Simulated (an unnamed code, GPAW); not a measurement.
# 2H-VOSe under W2COS MXene, AA' in an electric field

Aim: the dipole that a field along the normal induces in 2H-VOSe under W2COS MXene, AA'.

Program: GPAW 26.7.0 and the unnamed code. Level of theory: unnamed-code plane waves; layer without images along its normal, relaxation of atoms and in-plane cell, with D3(BJ) dispersion; PAW set soft_1, in the first sound run; inputs show where later runs differ. Results are calculated unless marked as measured.

### 1. Starting point

The cell holds 8 atoms: 1 Se, 1 V, 2 O, 1 S, 2 W and 1 C. Its edges and angles: a = 3.099 Å, b = 3.099 Å, c = 27.205 Å, α = 90.0°, β = 90.0°, γ = 120.0°. Regions: layer 1: 2H-VOSe, 3 atoms (1 Se, 1 V and 1 O); layer 2: W2COS MXene, 5 atoms (1 S, 2 W, 1 C and 1 O). Vacuum lies along c.

### 2. Relaxing the atoms

The atoms are relaxed first, since the surface dipole, and with it the work function, follows the positions of the outer layers.

Contents of input.yaml:

```yaml
crystal:
  lattice:
    - [3.099061, 0.0, 0.0]
    - [-1.5495305, 2.6838655539, 0.0]
    - [0.0, 0.0, 27.2050530488]
  atoms:
    - { symbol: Se, position: [0.3333333333, 0.6666666667, 0.2940630178] }
    - { symbol: V, position: [0.0, 0.0, 0.3637792385], spin: 1.0 }
    - { symbol: O, position: [0.3333333333, 0.6666666667, 0.4020508538] }
    - { symbol: S, position: [0.0, 0.0, 0.5104865917] }
    - { symbol: W, position: [0.6666666667, 0.3333333333, 0.5745129223] }
    - { symbol: C, position: [0.3333333333, 0.6666666667, 0.6198428369] }
    - { symbol: W, position: [0.0, 0.0, 0.6651727513] }
    - { symbol: O, position: [0.6666666667, 0.3333333333, 0.7059369822] }
  periodic: [true, true, false]
magnetization:
  spin_polarized: true
kpoints:
  mp_grid: { grid: [12, 12, 1] }
hamiltonian:
  xc: pbe
  dispersion: d3bj
  pseudopotentials: { kind: paw, paw: { folder: soft_1 } }
scf:
  occupations: { method: fermi_dirac, width: 0.05 }
relax:
  f_tol: 0.01
  max_steps: 90
  cell: {}
```

Started as:

```bash
$ dft run input.yaml --threads 4 --pin off --max-ram 8192MiB --backend cpu --events-out ev --progress --plain --runs-dir out
```

Numbers of over 12 decimals in the logs are rounded to 6 here.

Log:

```text
Warning: crystal.periodic: the lattice vector that does not repeat stood 0.000° off the slab's normal, 27.205 Å along it as the deck builds it. The run solves the slab on a vector along the normal, 46.210 Å long, with every atom where it was (on the deck's vector they left 16.00 Å outside them, and the widest stretch free of ions among them is 2.95 Å). A fractional position that the run reports is one of the run's ce [...]
crystal.periodic: the lattice vector that does not repeat stood 0.000° off the slab's normal, 27.205 Å along it as the deck builds it. The run solves the slab on a vector along the normal, 46.210 Å long, with every atom where it was (on the deck's vector they left 16.00 Å outside them, and the widest stretch free of ions among them is 2.95 Å). A fractional position that the run reports is one of the run's cell, which [...]
Engine: dft, aarch64-unknown-linux-gnu
Pseudopotentials: kind: paw
Pseudopotential: Se, paw, valence charge 16, recommended cutoff 420 eV (normal), soft_1/Se.paw
Pseudopotential: V, paw, valence charge 13, recommended cutoff 420 eV (normal), soft_1/V.paw
Pseudopotential: O, paw, valence charge 6, recommended cutoff 420 eV (normal), soft_1/O.paw
Pseudopotential: S, paw, valence charge 6, recommended cutoff 420 eV (normal), soft_1/S.paw
Pseudopotential: W, paw, valence charge 14, recommended cutoff 420 eV (normal), soft_1/W.paw
Pseudopotential: C, paw, valence charge 4, recommended cutoff 420 eV (normal), soft_1/C.paw
Functional definition: PBE
  parameter kappa = 0.804
  parameter beta = 0.066725
  exchange = pbe_x(kappa = kappa, mu = beta*pi^2/3)
  correlation = pbe_c(beta = beta)
Crystal: 8 atoms, lattice volume = 384.351 Å³
Basis set: ecut = 420 eV, 7487 PW (Γ), exchange–correlation on 48×48×640 points (8 copies of the dense FFT grid, shifted against one another)
Bands: 48, of which v1, the nominal top of the filled ones, is band 40 counted from 1 (39 counted from 0)
Symmetry: 6 space group operations
Space group: P3m1 (ITA 156), of the structure as read, at distance tolerance 7.3e-5 Å
Magnetic group: BNS 156.49 (UNI 1279), of the structure as read, at distance tolerance 7.3e-5 Å
k-points: 19 of 144 (time reversal used)
Non-local potential: Se, projectors of the file, l = 0: 2, l = 1: 2, l = 2: 3, l = 3: 1
Non-local potential: V, projectors of the file, l = 0: 3, l = 1: 2, l = 2: 3, l = 3: 1
Non-local potential: O, projectors of the file, l = 0: 2, l = 1: 2, l = 2: 1
Non-local potential: S, projectors of the file, l = 0: 2, l = 1: 2, l = 2: 1
Non-local potential: W, projectors of the file, l = 0: 3, l = 1: 2, l = 2: 2, l = 3: 1
Non-local potential: C, projectors of the file, l = 0: 2, l = 1: 2, l = 2: 1
PAW form: soft (Blöchl's): semilocal exchange-correlation on the pseudo side does not see the compensation charge
PAW one-centre angular grid: Se, 590 points (default); XC on 64 Gauss nodes
PAW one-centre angular grid: V, 590 points (default); XC on 64 Gauss nodes
PAW one-centre angular grid: O, 110 points (default); XC on 64 Gauss nodes
PAW one-centre angular grid: S, 110 points (default); XC on 64 Gauss nodes
PAW one-centre angular grid: W, 590 points (default); XC on 64 Gauss nodes
PAW one-centre angular grid: C, 110 points (default); XC on 64 Gauss nodes
Starting moments: Σ|m| = 1 μB on 1 of 8 sites
Initial wavefunctions: pseudopotential atomic-orbital guess
Functional: x = pbe(κ = 0.804, μ = 0.219515), c = pbe(β = 0.066725)
SCF iter   1: F=—  HF=-31450.993190 eV  |F-HF|=—  |Δ(HF+E_count)|=         —  Δρ=3.66e-2 (↑3.66e-2 ↓3.50e-2)  dr2=3.35e1  dr2_m=8.14e-2  M=0.558 μB ∫|m|=0.835 μB  β_m=0.30  ethr=3.10e-3  ⟨swp⟩=14.1  Hψ=11833  notcnv=0
Mixer restart at iter 1: flushing history
preconditioner: auto → LDOS  [metal: Δε(μ)=0.006 eV  Ē_g=9.348 eV  σ=0.050 eV  W_gap=0.03  n_scr=30 (ndim 8)  ℏωp=12.7 eV  f_vac=0.684  D(μ)=4.71/eV (n_scr^D=20)]
spin=Collinear: LDOS preconditioning applied to the charge; magnetization (m = ρ↑ − ρ↓) channel mixes plain (no charge-response kernel on spin).
SCF iter   2: F=—  HF=-31446.737490 eV  |F-HF|=—  |Δ(HF+E_count)|=    4.26e0  Δρ=2.10e-2 (↑2.10e-2 ↓2.02e-2)  dr2=1.53e1  dr2_m=3.11e-2  M=0.599 μB ∫|m|=0.865 μB  β_m=0.50  ethr=3.10e-3  ⟨swp⟩=3.5  Hψ=4012  notcnv=0  defer=39
SCF iter   3: F=—  HF=-31444.706205 eV  |F-HF|=—  |Δ(HF+E_count)|=    2.03e0  Δρ=5.16e-3 (↑4.39e-3 ↓5.16e-3)  dr2=1.85e-1  dr2_m=3.58e-3  M=0.729 μB ∫|m|=0.924 μB  β_m=0.57  ethr=3.10e-3  ⟨swp⟩=4.1  Hψ=4296  notcnv=0  defer=39
SCF iter   4: F=—  HF=-31444.718716 eV  |F-HF|=—  |Δ(HF+E_count)|=         —  Δρ=1.92e-3 (↑1.66e-3 ↓1.92e-3)  dr2=3.59e-2  dr2_m=1.33e-3  M=0.740 μB ∫|m|=0.939 μB  β_m=0.57  ethr=2.34e-4  ⟨swp⟩=4.8  Hψ=4846  notcnv=0  defer=23
SCF iter   5: F=—  HF=-31444.723309 eV  |F-HF|=—  |Δ(HF+E_count)|=   4.59e-3  Δρ=1.02e-3 (↑7.29e-4 ↓1.02e-3)  dr2=1.75e-2  dr2_m=7.35e-4  M=0.755 μB ∫|m|=0.960 μB  β_m=0.77  ethr=4.55e-5  ⟨swp⟩=2.9  Hψ=3465  notcnv=0  defer=22
SCF iter   6: F=—  HF=-31444.726778 eV  |F-HF|=—  |Δ(HF+E_count)|=   3.47e-3  Δρ=2.81e-4 (↑2.45e-4 ↓2.81e-4)  dr2=7.37e-3  dr2_m=7.74e-5  M=0.767 μB ∫|m|=0.980 μB  β_m=0.75  ethr=2.22e-5  ⟨swp⟩=3.1  Hψ=3245  notcnv=0  defer=21
SCF iter   7: F=—  HF=-31444.726853 eV  |F-HF|=—  |Δ(HF+E_count)|=   7.49e-5  Δρ=9.83e-5 (↑6.96e-5 ↓9.83e-5)  dr2=1.38e-3  dr2_m=2.90e-6  M=0.767 μB ∫|m|=0.984 μB  β_m=0.68  ethr=9.33e-6  ⟨swp⟩=2.6  Hψ=2577  notcnv=0  defer=21
SCF iter   8: F=—  HF=-31444.726834 eV  |F-HF|=—  |Δ(HF+E_count)|=   1.89e-5  Δρ=6.31e-5 (↑4.23e-5 ↓6.31e-5)  dr2=6.48e-5  dr2_m=5.21e-6  M=0.765 μB ∫|m|=0.983 μB  β_m=0.74  ethr=1.75e-6  ⟨swp⟩=3.0  Hψ=2899  notcnv=0  defer=21
SCF iter   9: F=—  HF=-31444.726855 eV  |F-HF|=—  |Δ(HF+E_count)|=   2.06e-5  Δρ=2.61e-5 (↑2.61e-5 ↓2.39e-5)  dr2=3.08e-5  dr2_m=1.77e-6  M=0.765 μB ∫|m|=0.982 μB  β_m=0.87  ethr=8.20e-8  ⟨swp⟩=3.2  Hψ=3862  notcnv=0  defer=21
SCF iter  10: F=—  HF=-31444.726856 eV  |F-HF|=—  |Δ(HF+E_count)|=   1.06e-6  Δρ=9.96e-6 (↑7.66e-6 ↓9.96e-6)  dr2=1.37e-6  dr2_m=5.36e-8  M=0.764 μB ∫|m|=0.981 μB  β_m=0.81  ethr=3.90e-8  ⟨swp⟩=2.8  Hψ=2667  notcnv=0  defer=21
SCF iter  11: F=—  HF=-31444.726856 eV  |F-HF|=—  |Δ(HF+E_count)|=   5.74e-7  Δρ=3.52e-6 (↑2.67e-6 ↓3.52e-6)  dr2=1.69e-7  dr2_m=1.34e-8  M=0.764 μB ∫|m|=0.981 μB  β_m=0.82  ethr=1.73e-9  ⟨swp⟩=3.4  Hψ=3668  notcnv=0  defer=21
SCF iter  12: F=—  HF=-31444.726857 eV  |F-HF|=—  |Δ(HF+E_count)|=   1.14e-7  Δρ=1.46e-6 (↑1.14e-6 ↓1.46e-6)  dr2=4.21e-8  dr2_m=4.44e-9  M=0.764 μB ∫|m|=0.981 μB  β_m=0.86  ethr=2.14e-10  ⟨swp⟩=3.2  Hψ=3870  notcnv=0  defer=21
[...]
relax step   6: F+E_penalty+E_count = -31445.35711383 eV  Δ(F+E_penalty+E_count) = -4.743e-4 eV  max|allowed force component| = 4.233e-2 eV/Å  Δτ_max = 0.0249 Å  P = +0.038 N/m  Ω = 386.118 Å³  energy of the carried Pulay correction = -7.065e-4 eV  fix = [c, alpha, beta]  reactions: c +0.000 N/m  (9 SCF iters, dr2 threshold 1.84e-7 eV, accepted)
[...]
relax step   7: F+E_penalty+E_count = -31445.35722824 eV  Δ(F+E_penalty+E_count) = -1.144e-4 eV  max|allowed force component| = 2.003e-2 eV/Å  Δτ_max = 0.0113 Å  P = +0.027 N/m  Ω = 386.052 Å³  energy of the carried Pulay correction = -6.800e-4 eV  fix = [c, alpha, beta]  reactions: c +0.000 N/m  (9 SCF iters, dr2 threshold 1.12e-7 eV, accepted)
[...]
relax step   8: F+E_penalty+E_count = -31445.35723065 eV  Δ(F+E_penalty+E_count) = -2.417e-6 eV  max|allowed force component| = 5.346e-3 eV/Å  Δτ_max = 0.0010 Å  P = -0.007 N/m  Ω = 386.089 Å³  energy of the carried Pulay correction = -6.950e-4 eV  fix = [c, alpha, beta]  reactions: c -0.000 N/m  (6 SCF iters, dr2 threshold 2.51e-8 eV, accepted)
Initial wavefunctions: pseudopotential atomic-orbital guess (no wavefunctions were taken with the density)
iter 1 solved again at ethr=2.68e-7 eV; its pass at ethr=3.10e-3 eV (dr2=2.11e-4 eV) is discarded
SCF iter   1: F=—  HF=-31445.354582 eV  |F-HF|=—  |Δ(HF+E_count)|=         —  Δρ=5.11e-5 (↑5.11e-5 ↓4.85e-5)  dr2=1.18e-6  dr2_m=1.94e-8  M=0.610 μB ∫|m|=0.748 μB  β_m=0.65  ethr=2.68e-7  ⟨swp⟩=7.1  Hψ=21680  notcnv=0
preconditioner: auto → LDOS  [metal: Δε(μ)=0.025 eV  Ē_g=8.447 eV  σ=0.050 eV  W_gap=0.13  n_scr=26 (ndim 8)  ℏωp=12.7 eV  f_vac=0.707  D(μ)=3.16/eV (n_scr^D=16)]
spin=Collinear: LDOS preconditioning applied to the charge; magnetization (m = ρ↑ − ρ↓) channel mixes plain (no charge-response kernel on spin).
SCF iter   2: F=—  HF=-31445.357219 eV  |F-HF|=—  |Δ(HF+E_count)|=   2.64e-3  Δρ=1.79e-5 (↑1.79e-5 ↓1.71e-5)  dr2=3.01e-7  dr2_m=2.96e-9  M=0.610 μB ∫|m|=0.748 μB  β_m=0.60  ethr=1.50e-9  ⟨swp⟩=4.7  Hψ=5516  notcnv=0
SCF iter   3: F=—  HF=-31445.357894 eV  |F-HF|=—  |Δ(HF+E_count)|=   6.75e-4  Δρ=3.59e-6 (↑3.59e-6 ↓3.44e-6)  dr2=9.20e-8  dr2_m=1.62e-10  M=0.610 μB ∫|m|=0.748 μB  β_m=0.55  ethr=3.81e-10  ⟨swp⟩=3.8  Hψ=3578  notcnv=0
SCF iter   4: F=—  HF=-31445.357962 eV  |F-HF|=—  |Δ(HF+E_count)|=   6.77e-5  Δρ=7.13e-7 (↑7.13e-7 ↓6.47e-7)  dr2=8.12e-9  dr2_m=1.16e-10  M=0.610 μB ∫|m|=0.748 μB  β_m=0.53  ethr=1.16e-10  ⟨swp⟩=3.2  Hψ=3051  notcnv=0
SCF iter   5: F=—  HF=-31445.357968 eV  |F-HF|=—  |Δ(HF+E_count)|=   6.17e-6  Δρ=2.63e-7 (↑2.63e-7 ↓2.05e-7)  dr2=6.82e-10  dr2_m=8.19e-11  M=0.610 μB ∫|m|=0.748 μB  β_m=0.59  ethr=1.03e-11  ⟨swp⟩=3.4  Hψ=3732  notcnv=0
SCF iter   6: F=—  HF=-31445.358006 eV  |F-HF|=—  |Δ(HF+E_count)|=   3.83e-5  Δρ=1.20e-7 (↑1.20e-7 ↓9.55e-8)  dr2=2.74e-10  dr2_m=1.89e-11  M=0.610 μB ∫|m|=0.748 μB  β_m=0.61  ethr=1.00e-12  ⟨swp⟩=6.2  Hψ=5928  notcnv=0
SCF iter   7: F=—  HF=-31445.358006 eV  |F-HF|=—  |Δ(HF+E_count)|=   1.20e-7  Δρ=5.79e-8 (↑5.79e-8 ↓5.71e-8)  dr2=4.97e-11  dr2_m=6.93e-12  M=0.610 μB ∫|m|=0.748 μB  β_m=0.73  ethr=1.00e-12  ⟨swp⟩=2.8  Hψ=2627  notcnv=0
SCF iter   8: F=—  HF=-31445.358006 eV  |F-HF|=—  |Δ(HF+E_count)|=   5.40e-8  Δρ=3.22e-8 (↑3.22e-8 ↓2.38e-8)  dr2=1.95e-11  dr2_m=2.27e-12  M=0.610 μB ∫|m|=0.748 μB  β_m=0.75  ethr=1.00e-12  ⟨swp⟩=1.9  Hψ=2047  notcnv=0
SCF iter   9: F=—  HF=-31445.358006 eV  |F-HF|=—  |Δ(HF+E_count)|=   9.24e-9  Δρ=1.36e-8 (↑1.28e-8 ↓1.36e-8)  dr2=1.93e-12  dr2_m=4.25e-13  M=0.610 μB ∫|m|=0.748 μB  β_m=0.81  ethr=1.00e-12  ⟨swp⟩=1.9  Hψ=2112  notcnv=0
SCF iter  10: F=-31445.358006 eV  HF=-31445.358006 eV  |F-HF|=1.37e-9  |Δ(HF+E_count)|=  7.28e-12  Δρ=5.94e-9 (↑4.80e-9 ↓5.94e-9)  dr2=2.75e-12  dr2_m=3.12e-14  M=0.610 μB ∫|m|=0.748 μB  ethr=1.00e-12  ⟨swp⟩=8.1  Hψ=10917  notcnv=0
SCF 9 converged in 10 iterations: F = -31445.358006 eV  dr2 = 2.75e-12
relax step   9: F+E_penalty+E_count = -31445.35800631 eV  Δ(F+E_penalty+E_count) = -7.757e-4 eV  max|allowed force component| = 5.259e-3 eV/Å  Δτ_max = 0.0000 Å  P = +0.023 N/m  Ω = 386.089 Å³  fix = [c, alpha, beta]  reactions: c +0.000 N/m  stress off target by 2.35e-2 N/m on what of the cell is left free  SCF on the basis re-selected at this cell (its energy is not comparable with the rows above)  (10 SCF iters)
basis re-selected at this cell: Δ(F+E_penalty+E_count) = -7.757e-4 eV, ΔP = +0.030 N/m vs the last step (what re-selecting the basis moved, of the pressure what is left beyond the Pulay correction that the steps carried, after the strain that the cell walked since its last selection, with what the two solves' SCF thresholds leave and, on support functions, any second-order correction that the steps lacked; it is no m [...]
SCF converged after 10 iterations
Magnetization: 0.6097 μB (39.8049 up, 39.1951 down)
Absolute magnetization: 0.7469 μB (∫|ρ↑−ρ↓|, with the PAW one-centre terms)
Spin contamination: 0.0279 ħ² per cell (⟨S²⟩ above its minimum at these occupations)
Per-site moments (μB) at R_I (Å): [(-0.045950, 1.035672), (0.437543, 0.826082), (0.040518, 0.826082), (-1.1935265109343082e-5, 1.010613), (0.000651067, 0.876351), (-0.000439846, 0.865645), (0.000498095, 0.865645), (-0.000385517, 0.876389)]
Free energy (F): -31445.358006 eV
Harris-Foulkes:  -31445.358006 eV  (|F-HF|=1.37e-9)
Internal energy: -31445.332479 eV  (E = F + TS)
E sigma→0 (E₀):  -31445.345243 eV
Entropy (-TS):   -0.025527 eV (-3.191 meV/atom)
Fermi energy:    -5.301529 eV
--- Per-component energies (eV) ---
  E_band       = -2354.370435
  E_kinetic    = 1781.868318
  E_local      = -497688.046963  (includes V_loc(G=0)·N_el)
  E_nonlocal   = -162.265352
  E_hartree    = 247781.798427
  E_xc         = -1015.959494
  E_vxc        = -1023.813115  (∫ρ·V_xc dr)
  E_paw        = -21442.938458  (= ΣΔE_a)
  E_vpaw       = -825.713006  (= ΣTr[D̂ρ^β])
  E_aug_tail   = 0.002493  (compensation charges beyond the density's cutoff)
  E_ewald      = 239302.716349
  E_disp       = -2.507800  (pairwise vdW)
  E_smearing   = -0.025527  (= −TS)
  E_closure    = -0.000000  (closes the sum)
  Σ components = -31445.358006   (vs F -31445.358006, Δ=0.00e0)
--- Forces (eV/Å), atoms counted from 1 ---
  atom   1  Se    -0.00000000    -0.00000000     0.00123971
  atom   2  V     -0.00000000    -0.00000000    -0.00021373
  atom   3  O     -0.00000000    -0.00000000    -0.00082529
  atom   4  S     -0.00000000     0.00000000     0.00034466
  atom   5  W      0.00000000     0.00000000    -0.00277278
  atom   6  C     -0.00000000    -0.00000000     0.00456783
  atom   7  W     -0.00000000     0.00000000     0.00291881
  atom   8  O      0.00000000     0.00000000    -0.00525917
  max |Σ_I F_I| component: 5.09e-8 eV/Å
--- 2D stress c σ (N/m, compression-positive) ---
        0.023470       0.000000       0.000000
       -0.000000       0.023470       0.000000
        0.000000       0.000000       0.000000
  P = ½ c Tr σ = 0.0235 N/m
--- Relaxed structure (8 steps of the walk, 8 accepted, 1 SCFs on fresh bases) ---
  F+E_penalty+E_count = -31445.35800631 eV   max|allowed force component| = 5.259e-3 eV/Å   (the final SCF, on the basis selected at the relaxed cell)
  cell:  # Å, volume = 386.0894 Å³
    - [3.106062, 5.181889758073945e-19, 0]
    - [-1.553031, 2.689929, 0]
    - [0, 0, 46.210106]
  atoms:
    - { symbol: Se, position: [0.333333, 0.666667, 0.184189] }
    - { symbol: V, position: [9.251858538812288e-18, -4.394632805834842e-17, 0.222216] }
    - { symbol: O, position: [0.333333, 0.666667, 0.241507] }
    - { symbol: S, position: [9.251858538811388e-18, -4.394632805834957e-17, 0.299338] }
    - { symbol: W, position: [0.666667, 0.333333, 0.335462] }
    - { symbol: C, position: [0.333333, 0.666667, 0.360112] }
    - { symbol: W, position: [9.251858538811247e-18, -4.394632805834954e-17, 0.383699] }
    - { symbol: O, position: [0.666667, 0.333333, 0.408353] }
```

Run time: 3.8 min. Hardware: 4 threads of Arm Neoverse V1, shared host; peak memory 1.2 GiB; 15 min of CPU time.

The steps of the relaxation:

```csv
step,energy less that of the first step (eV),largest force component (eV/Å),volume (Å³)
1,0.0000,2.0534,384.35
2,-0.5084,1.1539,381.04
3,-0.5721,1.1171,385.59
4,-0.6222,0.2997,385.34
5,-0.6298,0.0543,386.48
6,-0.6303,0.0423,386.12
7,-0.6304,0.0200,386.05
8,-0.6304,0.0053,386.09
9*,-0.6311,0.0053,386.09
```

Relaxation steps marked * repeat the geometry before them on a plane-wave basis chosen anew for their cell, so energy and pressure can jump there.

Forces are held to the 6 operations that the run works with; a distortion that breaks them can't arise in this run.

```csv
cell as run,before,after,change
a (Å),3.099,3.106,+0.2 %
b (Å),3.099,3.106,+0.2 %
```

The atoms that moved most (Å, along periodic axes as changes of fractional coordinates times the final cell, across vacuum about the mean position):

```csv
atom,dx,dy,dz,length
Se1,0.000,0.000,0.511,0.511
V2,0.000,0.000,0.372,0.372
W7,0.000,0.000,-0.365,0.365
O8,0.000,0.000,-0.335,0.335
O3,0.000,0.000,0.222,0.222
C6,0.000,0.000,-0.222,0.222
W5,0.000,0.000,-0.128,0.128
S4,0.000,0.000,-0.055,0.055
```

Final coordinates:

```cif
data_structure
_symmetry_space_group_name_H-M 'P 1'
_symmetry_Int_Tables_number 1
_cell_length_a 3.1061
_cell_length_b 3.1061
_cell_length_c 46.2101
_cell_angle_alpha 90.000
_cell_angle_beta 90.000
_cell_angle_gamma 120.000
_cell_volume 386.09
loop_
_atom_site_label
_atom_site_type_symbol
_atom_site_fract_x
_atom_site_fract_y
_atom_site_fract_z
_atom_site_occupancy
Se1 Se 0.33333 0.66667 0.18419 1
V2 V 0.00000 0.00000 0.22222 1
O3 O 0.33333 0.66667 0.24151 1
S4 S 0.00000 0.00000 0.29934 1
W5 W 0.66667 0.33333 0.33546 1
C6 C 0.33333 0.66667 0.36011 1
W7 W 0.00000 0.00000 0.38370 1
O8 O 0.66667 0.33333 0.40835 1
```

This step gave:

| Quantity | Value |
| --- | --- |
| free energy | -31445.3580 eV |
| smearing term TS | 0.02553 eV |
| magnetization | 0.6097 μB |
| absolute magnetization | 0.7469 μB |
| site moments | -0.04595, 0.4375, 0.04052, -1.19e-5, 6.51e-4, -4.40e-4, 4.98e-4, -3.86e-4 μB |
| symmetry operations | 6 |

Site moment by atom:

```csv
atom,site moment (μB)
Se1,-0.046
V2,0.438
O3,0.041
S4,0.000
W5,0.001
C6,0.000
W7,0.000
O8,0.000
```

The relaxation lowered the energy of the cell by 0.631 eV.

(Continued in part 2 of 3.)

[Logs are printed without paths, hosts, clocks, repeated set-up lines and the standing remarks that a program may print on its own settings, such as how far it seeks lower states.]

[Hosts, paths, dates, database ids (printed as entryN), source tags and the programs' standing remarks are cut or masked in the printed files.]
